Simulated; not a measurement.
Entries from a set of simulations; values are calculated unless marked as measured.

```cif
data_ni
_symmetry_space_group_name_H-M 'P 1'
_symmetry_Int_Tables_number 1
_cell_length_a 2.4890
_cell_length_b 6.0968
_cell_length_c 25.6222
_cell_angle_alpha 90.000
_cell_angle_beta 90.000
_cell_angle_gamma 90.000
_cell_volume 388.82
loop_
_atom_site_label
_atom_site_type_symbol
_atom_site_fract_x
_atom_site_fract_y
_atom_site_fract_z
_atom_site_occupancy
Ni1 Ni 0.50000 0.00000 0.33174 1
Ni2 Ni 0.00000 0.66667 0.35979 1
Ni3 Ni 0.50000 0.33333 0.38783 1
Ni4 Ni 0.00000 0.00000 0.41587 1
Ni5 Ni 0.50000 0.66701 0.44044 1
Ni6 Ni 0.00000 0.33770 0.46765 1
Ni7 Ni 0.50000 0.00657 0.49441 1
Ni8 Ni 0.00000 0.67655 0.52158 1
Ni9 Ni 0.50000 0.34774 0.54733 1
Ni10 Ni 0.00000 0.01228 0.57346 1
Ni11 Ni 0.50000 0.68714 0.60330 1
Ni12 Ni 0.00000 0.35881 0.62591 1
Ni13 Ni 0.50000 0.04071 0.64927 1
_calc_subject 'Simulated STM of Ni(211)'
_calc_method 'plane-wave DFT, LDA, built-in PAW; Tersoff-Hamann images (and 1 further level or step)'
_calc_program 'unnamed code'
_calc_settings_of_one_run 'cutoff 420 eV, 24×10×1 k-mesh, Fermi-Dirac occupations, smearing width 0.05 eV, collinear spin, surface Ni(211), biases (-0.2, -0.7, -1.5, 0.2, 0.7, 1.5) V, heights (3, 5) Å, PAW set soft 2, starting moments on Ni, summing to 9.1 μB'
_calc_cost '4 runs, 30 min in all on 4 threads of Arm Neoverse V2, shared host (the runs of this entry)'
_calc_notes 'The run is spin-polarised, with a total moment of 8.41 μB a cell (absolute 9.29). The program’s warnings: moment headroom below auto and xc potential rough in thin density. The in-plane cell was held at the value typed in, not relaxed.'
_calc_work_function '5.18 eV'
_calc_filled_states_sample_bias_minus_0p2_v_setpoint_the_mean_density_at_3_a 'corrugation 0.89 Å, highest over Ni'
_calc_filled_states_sample_bias_minus_0p2_v_setpoint_the_mean_density_at_5_a 'corrugation 0.53 Å, highest over Ni'
_calc_filled_states_sample_bias_minus_0p7_v_setpoint_the_mean_density_at_3_a 'corrugation 0.82 Å, highest over Ni'
_calc_filled_states_sample_bias_minus_0p7_v_setpoint_the_mean_density_at_5_a 'corrugation 0.47 Å, highest over Ni'
_calc_filled_states_sample_bias_minus_1p5_v_setpoint_the_mean_density_at_3_a 'corrugation 0.66 Å, highest over Ni'
_calc_filled_states_sample_bias_minus_1p5_v_setpoint_the_mean_density_at_5_a 'corrugation 0.39 Å, highest over Ni'
_calc_empty_states_sample_bias_plus_0p2_v_setpoint_the_mean_density_at_3_a 'corrugation 0.86 Å, highest over Ni'
_calc_empty_states_sample_bias_plus_0p2_v_setpoint_the_mean_density_at_5_a 'corrugation 0.49 Å, highest over Ni'
_calc_empty_states_sample_bias_plus_0p7_v_setpoint_the_mean_density_at_3_a 'corrugation 0.75 Å, highest over Ni'
_calc_empty_states_sample_bias_plus_0p7_v_setpoint_the_mean_density_at_5_a 'corrugation 0.41 Å, highest over Ni'
_calc_empty_states_sample_bias_plus_1p5_v_setpoint_the_mean_density_at_3_a 'corrugation 0.73 Å, highest over Ni'
_calc_empty_states_sample_bias_plus_1p5_v_setpoint_the_mean_density_at_5_a 'corrugation 0.44 Å, highest over Ni'
```

[Logs are printed without paths, hosts, clocks, repeated set-up lines and the standing remarks that a program may print on its own settings, such as how far it seeks lower states.]

[Hosts, paths, dates, database ids (printed as entryN), source tags and the programs' standing remarks are cut or masked in the printed files.]
